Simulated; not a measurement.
```
! title: A hypothetical structure for GaCu2IrSe4
! method: DFT, PBEsol, plane-wave PAW, files of the set soft_1, scalar-relativistic, ferromagnetic start, cell and ions relaxed at zero pressure; PAW set soft_1
! program: unnamed code
! settings: cutoff 420 eV, 7×7×7 k-mesh, Fermi-Dirac occupations, smearing width 0.05 eV, collinear spin, PAW set soft 1, starting moments 0.6 0 0 0 0 0 0.6 0.6 μB
! cost: 1 run, 2.1 min in all on 4 threads of INTEL XEON PLATINUM 8581C at 2.10GHz (Emerald Rapids), shared host (the runs of this entry)
! notes: The program’s warnings: seeded moment not kept. Spin-orbit coupling is left out, which can matter for elements this heavy.
! space group, relaxed: I-42m
! conventional cell: a = 5.527, b = 5.527, c = 11.045 Å; α = 90.0°, β = 90.0°, γ = 90.0°
! volume per atom: 21.09 Å³ (guess 21.06)
! total moment: 0.00 μB in the cell of 8 atoms
CELL_PARAMETERS angstrom
-2.76354 2.76354 5.52258
2.76354 -2.76354 5.52258
2.76354 2.76354 -5.52258
ATOMIC_POSITIONS crystal
Ir 0.00000 0.00000 0.00000
Se 0.88756 0.37318 0.00000
Se 0.11244 0.11244 0.48563
Se 0.62682 0.62682 0.51437
Se 0.37318 0.88756 0.00000
Ga 0.50000 0.50000 0.00000
Cu 0.25000 0.75000 0.50000
Cu 0.75000 0.25000 0.50000
```

[Logs are printed without paths, hosts, clocks, repeated set-up lines and the standing remarks that a program may print on its own settings, such as how far it seeks lower states.]

[Hosts, paths, dates, database ids (printed as entryN), source tags and the programs' standing remarks are cut or masked in the printed files.]
